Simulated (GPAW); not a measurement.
Records of electronic-structure calculations.

**Work function of 1T-GeSe2 monolayer at several levels**

The cell holds 3 atoms: 2 Se and 1 Ge. Its edges and angles: a = 3.624 Å, b = 3.624 Å, c = 21.035 Å, α = 90.0°, β = 90.0°, γ = 120.0°. Vacuum lies along c.

```xyz
3
Lattice="3.6244 0.0000 0.0000 -1.8122 3.1388 0.0000 0.0000 0.0000 21.0346" Properties=species:S:1:pos:R:3
Se    1.8122    1.0463    9.0000
Ge    0.0000    0.0000   10.5173
Se    0.0000    2.0925   12.0346
```

```
method                    : GPAW, PAW setups; slab in vacuum (and 2 further levels or steps)
program                   : GPAW 26.7.0
settings of one run       : mode pw, cutoff 400 eV, PBE, k mesh (12, 12), fermi-dirac smearing, smearing width 0.05 eV, nbands 200, dipole on, probe 6.8 Å, vac 9 Å
cost                      : 9 runs, 7.4 min in all on 1 thread of AMD EPYC 7B13 (Zen 3), shared host (the runs of this entry)
notes                     : The layer’s cell and atoms come from the relaxation; spin-orbit coupling and temperature are left out.
work function, both faces : 5.61 eV
dipole along the normal   : 8.1e-4 e Å, near the numerical noise
```

With plane waves and PBE the work function is 5.61 eV on the upper face and 5.61 eV on the lower. Over the sound runs of the table the upper face's work function spans 5.377 (lcao) to 5.971 eV (vdW-DF2).

[Logs are printed without paths, hosts, clocks, repeated set-up lines and the standing remarks that a program may print on its own settings, such as how far it seeks lower states.]

[Hosts, paths, dates, database ids (printed as entryN), source tags and the programs' standing remarks are cut or masked in the printed files.]
